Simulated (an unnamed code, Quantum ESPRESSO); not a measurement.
# Evanescent states of LiBr, rock salt type, lattice constant set to 5.73 Å, part 4 of 4

Aim: how fast states decay in the gap of LiBr, rock salt type, lattice constant set to 5.73 Å.

Quantum ESPRESSO 7.5; plane-wave DFT, PBE, PseudoDojo norm-conserving pseudopotentials; cross-check by the unnamed code with PAW datasets.

So far. Step 2 (Ground state): The run needed 8 iterations to bring the estimated error under 1e-09 Ry.

The structure was built from a prototype and need not be the compound's stable phase.

**6. Cross-check with the unnamed code**

As a check, the same structure is run in the unnamed code.

Level of this step: plane-wave DFT, PBE, unnamed-code PAW (unnamed code).

File input.yaml:

```yaml
crystal:
  lattice:
    - [4.0517218562, 0.0, 0.0]
    - [0.0, 4.0517218562, 0.0]
    - [0.0, 0.0, 5.73]
  atoms:
    - { symbol: Li, position: [0.0, 0.0, 0.0] }
    - { symbol: Br, position: [0.5, 0.5, 0.0] }
    - { symbol: Li, position: [0.5, 0.5, 0.5] }
    - { symbol: Br, position: [0.0, 0.0, 0.5] }
kpoints:
  mp_grid: { grid: [6, 6, 6] }
hamiltonian:
  xc: pbe
scf:
  occupations: { method: fixed }
  convergence: { dr2_threshold: 1.0e-09 }
output:
  transmission:
    leads: [[0, 0]]
    kpoints: [[0, 0], [0.5, 0], [0.5, 0.5], [0.25, 0]]
    e_range: [-2.07, 6.9]
    de: 0.23
```

Started as:

```
$ dft run input.yaml --threads 2 --pin off --max-ram 4096MiB --backend cpu --events-out ev --progress --plain --runs-dir out
```

Numbers of over 12 decimals in the logs are rounded to 6 here.

Log:

```text
Engine: dft, aarch64-unknown-linux-gnu
Pseudopotentials: kind: paw
Pseudopotential: Li, paw, valence charge 3, recommended cutoff 420 eV (normal), Li.paw
Pseudopotential: Br, paw, valence charge 7, recommended cutoff 420 eV (normal), Br.paw
Functional definition: PBE
  parameter kappa = 0.804
  parameter beta = 0.066725
  exchange = pbe_x(kappa = kappa, mu = beta*pi^2/3)
  correlation = pbe_c(beta = beta)
Crystal: 4 atoms, lattice volume = 94.066 Å³
Basis set: ecut = 420 eV, 1875 PW (Γ)
Bands: 14, of which v1, the nominal top of the filled ones, is band 10 counted from 1 (9 counted from 0)
Symmetry: 32 space group operations
Space group: Fm-3m (ITA 225), of the structure as read, at distance tolerance 4.5e-5 Å
k-points: 40 of 216
Non-local potential: Li, projectors of the file, l = 0: 3, l = 1: 2, l = 2: 1
Non-local potential: Br, projectors of the file, l = 0: 2, l = 1: 2, l = 2: 2
PAW form: soft (Blöchl's): semilocal exchange-correlation on the pseudo side does not see the compensation charge
PAW one-centre angular grid: Li, 110 points (default); XC on 64 Gauss nodes
PAW one-centre angular grid: Br, 110 points (default); XC on 64 Gauss nodes
Initial density: superposition of atomic densities (neutral atoms: chi_scale 0, normalization atom), corrected by the library's trained network
Initial wavefunctions: pseudopotential atomic-orbital guess
Functional: x = pbe(κ = 0.804, μ = 0.219515), c = pbe(β = 0.066725)
SCF iter   1: F=—  HF=-5981.835229 eV  |F-HF|=—  |Δ(HF+E_count)|=         —  Δρ=4.67e-4  dr2=3.62e-4  ethr=1.77e-3  ⟨swp⟩=5.3  Hψ=2635  notcnv=0  defer=55
preconditioner: auto → none  [insulator: Δε(μ)=4.452 eV  Ē_g=11.292 eV  n_scr=14 (ndim 8)  ℏωp=15.3 eV  f_vac=0.000  ε∞_Penn≈2.8]
SCF iter   2: F=—  HF=-5981.835130 eV  |F-HF|=—  |Δ(HF+E_count)|=   9.90e-5  Δρ=1.10e-4  dr2=8.54e-6  ethr=1.81e-6  ⟨swp⟩=3.0  Hψ=1477  notcnv=0  defer=80
SCF iter   3: F=—  HF=-5981.835110 eV  |F-HF|=—  |Δ(HF+E_count)|=   1.93e-5  Δρ=4.85e-5  dr2=1.23e-6  ethr=4.27e-8  ⟨swp⟩=2.0  Hψ=910  notcnv=0  defer=73
SCF iter   4: F=—  HF=-5981.835111 eV  |F-HF|=—  |Δ(HF+E_count)|=   2.45e-7  Δρ=2.63e-6  dr2=4.36e-9  ethr=6.14e-9  ⟨swp⟩=2.0  Hψ=960  notcnv=0  defer=46
iter 5 did not close the SCF: its close was put off for the readings that it lacked (scf_convergence_deferred on its scf_iter line)
SCF iter   5: F=-5981.835111 eV  HF=-5981.835111 eV  |F-HF|=3.27e-11  |Δ(HF+E_count)|=   8.45e-9  Δρ=2.53e-7  dr2=3.54e-11  ethr=2.18e-11  ⟨swp⟩=2.2  Hψ=863  notcnv=0  defer=46
SCF iter   6: F=-5981.835111 eV  HF=-5981.835111 eV  |F-HF|=2.73e-12  |Δ(HF+E_count)|=  5.46e-11  Δρ=4.43e-8  dr2=1.84e-12  ethr=1.00e-12  ⟨swp⟩=4.4  Hψ=2711  notcnv=0
SCF 1 converged in 6 iterations: F = -5981.835111 eV  dr2 = 1.84e-12
  greatest PAW one-centre occupation: 1.000 electrons in one spin orbital (limit 2), on the Li atom at site 2 (counted from 0), in its partial waves of l = 0
transmission: 12 of 48 steps passed
transmission: 24 of 48 steps passed
transmission: 36 of 48 steps passed
transmission: 48 of 48 steps passed
SCF converged after 6 iterations
Free energy (F): -5981.835111 eV
Harris-Foulkes:  -5981.835111 eV  (|F-HF|=2.73e-12)
Internal energy: -5981.835111 eV  (E = F + TS)
E sigma→0 (E₀):  -5981.835111 eV
Fermi energy:    1.056983 eV
--- Per-component energies (eV) ---
  E_band       = -221.131798
  E_kinetic    = 308.614616
  E_local      = -670.251331  (includes V_loc(G=0)·N_el)
  E_nonlocal   = 73.741767
  E_hartree    = 175.222363
  E_xc         = -550.671678
  E_vxc        = -235.009357  (∫ρ·V_xc dr)
  E_paw        = -4535.203477  (= ΣΔE_a)
  E_vpaw       = -48.672258  (= ΣTr[D̂ρ^β])
  E_aug_tail   = 0.000021  (compensation charges beyond the density's cutoff)
  E_ewald      = -783.287391
  E_smearing   = -0.000000  (= −TS)
  E_closure    = 0.000000  (closes the sum)
  Σ components = -5981.835111   (vs F -5981.835111, Δ=0.00e0)
--- Band table (eV; the first three rows and the last of 40) ---
  k-point 0: bands = [... 6 lower, 0.1356, 1.0533, 1.0534, 1.0534, 5.5140, 7.1038, 8.3334, 11.4478]
  k-point 1: bands = [... 6 lower, 0.1898, 0.8335, 0.9831, 0.9831, 5.8550, 7.2302, 8.4510, 10.9753]
  k-point 2: bands = [... 6 lower, 0.3423, 0.3423, 0.7987, 0.7987, 6.7106, 7.5715, 8.8011, 9.8729]
  k-point 39: bands = [... 6 lower, -0.6806, -0.6806, 0.1225, 0.1225, 8.6500, 8.6500, 9.3610, 9.3610]
--- Transmission ---
  basis      : 145 plane waves across, 12 finite elements along
  points     : 4, as listed
  energies   : 40 from -2.070000 to 6.900000 eV about the Fermi level, 0.230000 eV apart; the leads are filled to 2.228510 eV, and channels, transmission and decay are at 2.300000 eV
  crystal 0  : Li2Br2, at the sites [0, 0], period 5.7300 Å: whole cells are its period
    offset         : up to 0.0000 Å between an atom of the period and one for which it stands
    channels       : 0.000000e0 a spin
    conductance    : none, the energies end too early or step too widely for 300 K: set another output.transmission.e_range or a lower de, or, where they end at an eighth of basis.ecutwfc, a higher one
    slowest decay  : 0.3509 /Å at (0.0000, 0.0000)
```

Elapsed: 89 s, on 2 threads of Arm Neoverse N1, shared host; peak memory 0.41 GiB.

This step gave:

- free energy: -5981.8351 eV
- gap by band count: 4.457 eV
- symmetry operations: 32
- slowest decay at the grid energy nearest mid-gap: 0.3509 Å⁻¹
- peak of the smallest κ at the zone centre: 0.3540 Å⁻¹
- peak of the smallest κ at (1/2, 0): 0.4044 Å⁻¹
- peak of the smallest κ at (1/2, 1/2): 0.5487 Å⁻¹
- peak of the smallest κ at (1/4, 0): 0.4542 Å⁻¹
- valence top, on the run's zero: 1.057 eV

K across = (0, 0) in the cell's reciprocal vectors; values within 0.0025 1/Å of each other count once, columns are sorted by size at each energy, a dash where no further value was kept. The Im kz of the slowest decaying states by energy, zero at the highest filled level of the SCF mesh:

```
energy (eV)  decay 1 (Å⁻¹)  decay 2 (Å⁻¹)  decay 3 (Å⁻¹)
      -2.07          0.753           1.43              -
      -1.84          0.683           1.41              -
      -1.38          0.501           1.38              -
      -1.15          0.362           1.36              -
      -0.92           1.35           1.49              -
      -0.46           1.32           1.45              -
      -0.23           1.30           1.43              -
       0.00         0.0228         0.0403           1.28
       0.46          0.235          0.419           1.25
       0.69          0.276          0.492           1.24
       0.92          0.305          0.547           1.22
       1.38          0.340          0.625           1.19
       1.61          0.349          0.655           1.18
       1.84          0.353          0.680           1.16
       2.30          0.351          0.719           1.13
       2.53          0.344          0.735           1.11
       2.99          0.320          0.761           1.08
       3.22          0.302          0.771           1.04
       3.45          0.279          0.781          0.921
       3.91          0.215          0.791          0.797
       4.14          0.167          0.735          0.805
       4.37         0.0891           0.68          0.813
       4.83          0.568          0.823          0.832
       5.06          0.508          0.784          0.846
       5.29          0.443          0.743          0.873
       5.75          0.277          0.652          0.885
       5.98          0.132          0.602          0.868
       6.21          0.546          0.849           1.27
       6.67          0.413          0.809           1.27
       6.90         0.0925          0.326          0.788
```

K across = (0, 0) in the cell's reciprocal vectors. Re kz of states that move upwards against energy, zero at the highest filled level of the SCF mesh:

```
energy (eV)  channel 1 (Å⁻¹)  channel 2 (Å⁻¹)  channel 3 (Å⁻¹)
      -2.07            0.277                -                -
      -1.61            0.459                -                -
      -1.15           -0.491                -                -
      -0.69           -0.350            0.388            0.388
      -0.46           -0.522           -0.522           -0.274
       0.00                -                -                -
       0.46                -                -                -
       0.92                -                -                -
       1.38                -                -                -
       1.84                -                -                -
       2.30                -                -                -
       2.53                -                -                -
       2.99                -                -                -
       3.45                -                -                -
       3.91                -                -                -
       4.37                -                -                -
       4.83            0.192                -                -
       5.29            0.297                -                -
       5.52            0.341                -                -
       5.98            0.424                -                -
       6.44            0.330            0.514                -
       6.90                -                -                -
```

K across = (1/2, 0) in the cell's reciprocal vectors; values within 0.0025 1/Å of each other count once, columns are sorted by size at each energy, a dash where no further value was kept. Table of Im kz of the slowest decaying states by energy, zero at the highest filled level of the SCF mesh:

```
energy (eV)  decay 1 (Å⁻¹)  decay 2 (Å⁻¹)  decay 3 (Å⁻¹)
      -2.07           1.17           1.44              -
      -1.84           1.13           1.43              -
      -1.61          0.108           1.09           1.41
      -1.38          0.102           1.04           1.40
      -1.15          0.988           1.39              -
      -0.92          0.921           1.38              -
      -0.69          0.834           1.37              -
      -0.46          0.698           1.36              -
      -0.23           1.35              -              -
       0.00          0.175          0.654           1.33
       0.46          0.286          0.813           1.31
       0.69          0.319          0.845           1.30
       0.92          0.344          0.866           1.28
       1.15          0.363          0.879           1.27
       1.38          0.378          0.886           1.26
       1.61          0.389          0.890           1.24
       1.84          0.397          0.891           1.23
       2.07          0.402          0.889           1.22
       2.30          0.404          0.885           1.20
       2.53          0.404          0.879           1.19
       2.76          0.402          0.872           1.17
       2.99          0.398          0.863           1.16
       3.22          0.391          0.853           1.14
       3.45          0.382          0.841           1.13
       3.68          0.371          0.828           1.12
       3.91          0.357          0.814           1.10
       4.14          0.339          0.799           1.09
       4.37          0.319          0.782           1.07
       4.83          0.262          0.746           1.05
       5.06          0.222          0.725           1.03
       5.29          0.166          0.704           1.02
       5.52         0.0589          0.680           1.01
       5.75          0.655           1.00              -
       5.98          0.628          0.996              -
       6.21          0.599          0.994           1.49
       6.44          0.567          0.998           1.45
       6.67          0.532           1.02           1.38
       6.90          0.118          0.493           1.07
```

K across = (1/2, 1/2) in the cell's reciprocal vectors; values within 0.0025 1/Å of each other count once, columns are sorted by size at each energy, a dash where no further value was kept. Table of Im kz of the slowest decaying states by energy, zero at the highest filled level of the SCF mesh:

```
energy (eV)  decay 1 (Å⁻¹)  decay 2 (Å⁻¹)  decay 3 (Å⁻¹)
      -2.07           1.38              -              -
      -1.61           1.18           1.45              -
      -1.15          0.792              -              -
      -0.69          0.231          0.699              -
      -0.46          0.314          0.774              -
       0.00          0.411          0.817              -
       0.46          0.469          0.819              -
       0.92          0.506          0.805              -
       1.38          0.530          0.782              -
       1.84          0.543          0.753              -
       2.30          0.548          0.718              -
       2.53          0.549          0.699              -
       2.99          0.545          0.658              -
       3.45          0.535          0.611           1.47
       3.91          0.519          0.559           1.43
       4.37          0.498           1.38              -
       4.83          0.427          0.472           1.33
       5.29          0.339          0.438           1.29
       5.52          0.284          0.417           1.26
       5.98          0.102          0.369           1.21
       6.44          0.305           1.16              -
       6.90          0.211           1.10           1.49
```

K across = (1/4, 0) in the cell's reciprocal vectors; values within 0.0025 1/Å of each other count once, columns are sorted by size at each energy, a dash where no further value was kept. Table of Im kz of the slowest decaying states by energy, zero at the highest filled level of the SCF mesh:

```
energy (eV)  decay 1 (Å⁻¹)  decay 2 (Å⁻¹)  decay 3 (Å⁻¹)
      -2.07          0.863           1.44              -
      -1.84          0.153          0.803           1.43
      -1.38          0.650           1.40           1.47
      -1.15          0.546           1.39           1.45
      -0.92         0.0548          0.399           1.38
      -0.46          0.108           1.35           1.37
      -0.23           1.34              -              -
       0.00         0.0807          0.145           1.32
       0.46          0.300          0.512           1.26
       0.69          0.341          0.603           1.22
       0.92          0.372          0.677           1.19
       1.38          0.414          0.805           1.09
       1.61          0.428          0.886           1.02
       1.84          0.439          0.954           1.22
       2.30          0.452          0.949           1.19
       2.53          0.454          0.943           1.17
       2.99          0.452          0.929           1.14
       3.22          0.447          0.919           1.13
       3.45          0.441          0.909           1.11
       3.91          0.419          0.885           1.08
       4.14          0.404          0.871           1.08
       4.37          0.386          0.857          0.987
       4.83          0.336          0.806          0.825
       5.06          0.299          0.736          0.807
       5.29          0.246          0.667          0.788
       5.75          0.247          0.524          0.748
       5.98          0.304          0.442          0.725
       6.21          0.333          0.342          0.702
       6.67          0.358          0.650          0.873
       6.90          0.132          0.363          0.622
```

**7. A check by hand**

T falls as exp(−2κd). With κ = 0.352 1/Å, 10 Å of barrier pass exp(−2 × 0.352 × 10) = 8.7e-4 of that channel, interfaces aside.

**8. Summary of results**

```
gap on the SCF mesh                                                  : 4.46 eV
smallest κ at mid-gap among the four k points, at the zone centre    : 0.352 Å⁻¹
peak of the smallest κ in the stop band at the zone centre           : 0.355 Å⁻¹
peak of the smallest κ in the stop band at (1/2, 0)                  : 0.405 Å⁻¹
peak of the smallest κ in the stop band at (1/2, 1/2)                : 0.549 Å⁻¹
peak of the smallest κ in the stop band at (1/4, 0)                  : 0.455 Å⁻¹
energy of the peak at the zone centre, over the highest filled level : 2.07 eV
peak at the zone centre by unnamed                                   : 0.354 Å⁻¹
```

With a gap of 4.46 eV on the mesh, the smallest κ at mid-gap among the four k points, at the zone centre is 0.352 Å⁻¹ (PBE, PseudoDojo norm-conserving). For a barrier with the Fermi level at mid-gap the slowest state found, at the zone centre, loses a factor of ten in probability every 3.3 Å or so. Stop bands away from the zone centre are mostly wider than the gap, so their peaks can lie above the conduction bottom. At the zone centre pwcond's peak is 0.355 and the unnamed code's 0.354 1/Å, 0 % apart. The cell is the a/√2 one, turned by 45°, with two primitive cells, so X along [001] folds onto kz = 0. A semilocal gap is too small, often by a third to a half and by more in narrow-gap crystals, so real barriers decay faster. Spin-orbit coupling is left out; depending on the atoms that carry the levels of interest, it can split and shift them by tens to hundreds of meV.

[Logs are printed without paths, hosts, clocks, repeated set-up lines and the standing remarks that a program may print on its own settings, such as how far it seeks lower states.]

[Hosts, paths, dates, database ids (printed as entryN), source tags and the programs' standing remarks are cut or masked in the printed files.]

[Maps of the electrostatic potential energy from the unnamed code leave out the sawtooth potential of an applied field or a dipole correction, so their vacuum need not be flat; planar profiles and work functions include it.]
